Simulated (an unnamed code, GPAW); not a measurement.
## 1T-PdSTe monolayer: dipole along the normal against field, fitted and tested on a withheld row

System: 1T-PdSTe monolayer, 1 Te, 1 Pd and 1 S in the cell. Cell as run: a = 3.798, b = 3.798, c = 20.621 Å, angles 90.0, 90.0, 120.0°, 3 atoms.

Method: unnamed-code plane waves; layer without images along its normal, relaxation of atoms and in-plane cell; induced dipole against applied field (GPAW 26.7.0 and the unnamed code). Settings shared by all rows: cutoff 400 eV. The levels nearest the Fermi level on the mesh lie 0.430 eV apart, so the slab is gapped there: the smearing puts the Fermi level inside the gap, and from either face the ionisation energy is the work function plus 0.23 eV. Both are Kohn-Sham levels on the mesh, and semilocal gaps are too small, so the affinity tends to come out too large and the ionisation energy too small. The layer's cell and atoms come from the relaxation; spin-orbit coupling and temperature are left out.

Results; the value marked ? is withheld:

```csv
field (V/Å),dipole along the normal (e·Å)
-0.2,-0.1707
-0.1,-0.1361
-0.05,-0.1188
0,-0.1018
0.05,-0.0842
0.1,-0.0668
0.2,-0.0321
0.3,?
```

Fit the rows given and predict the dipole along the normal at field = 0.3 V/Å.

**Law.** In a weak field the induced dipole is proportional to the field, so the points should lie on a straight line whose intercept is the permanent dipole. In symbols, p = c0 + c1 F, with dipole along the normal in e·Å.

**Fit.** Least squares on 7 rows: the means are -3.9651e-18 for F and -0.1015 for the value; the sums about the means are Sxx = 0.105 and Sxy = 0.03638. So c1 = Sxy/Sxx = 0.346476 and c0 = -0.1015 − c1 × (-3.9651e-18) = -0.1015.

```csv
field (V/Å),computed,fit,computed − fit
-0.2,-0.1707,-0.17080,0.00010
-0.1,-0.1361,-0.13615,0.00005
-0.05,-0.1188,-0.11882,0.00002
0,-0.1018,-0.10150,-0.00030
0.05,-0.0842,-0.08418,-0.00002
0.1,-0.0668,-0.06685,0.00005
0.2,-0.0321,-0.03220,0.00010
```

The slope, 0.346 e Å²/V, is the response of the cell; times 14.40 eV Å it is a polarisability volume α of 4.99 Å³. Over the cell's area of 12.49 Å², 4πα/A = 5.02 Å, which in a slab model is d (1 − 1/ε).

**Prediction.** At field = 0.3 V/Å the law predicts 0.00244 e·Å. The computed value is 0.0028 e·Å, 0.00036 above the prediction. The row lies beyond the fitted rows, so this is an extrapolation. The miss is 2.8 times the rms residual of the fit, 0.00013.

Measured cost of this study's runs, whether or not they are used above (GPAW, whole script, PBE, TePdS, 3 atoms, k-mesh 9×9, cutoff 400 eV): 8 runs, 25 to 89 s each, on 1 thread of Intel Xeon Platinum 8488C (Sapphire Rapids), shared host.

[Logs are printed without paths, hosts, clocks, repeated set-up lines and the standing remarks that a program may print on its own settings, such as how far it seeks lower states.]

[Hosts, paths, dates, database ids (printed as entryN), source tags and the programs' standing remarks are cut or masked in the printed files.]
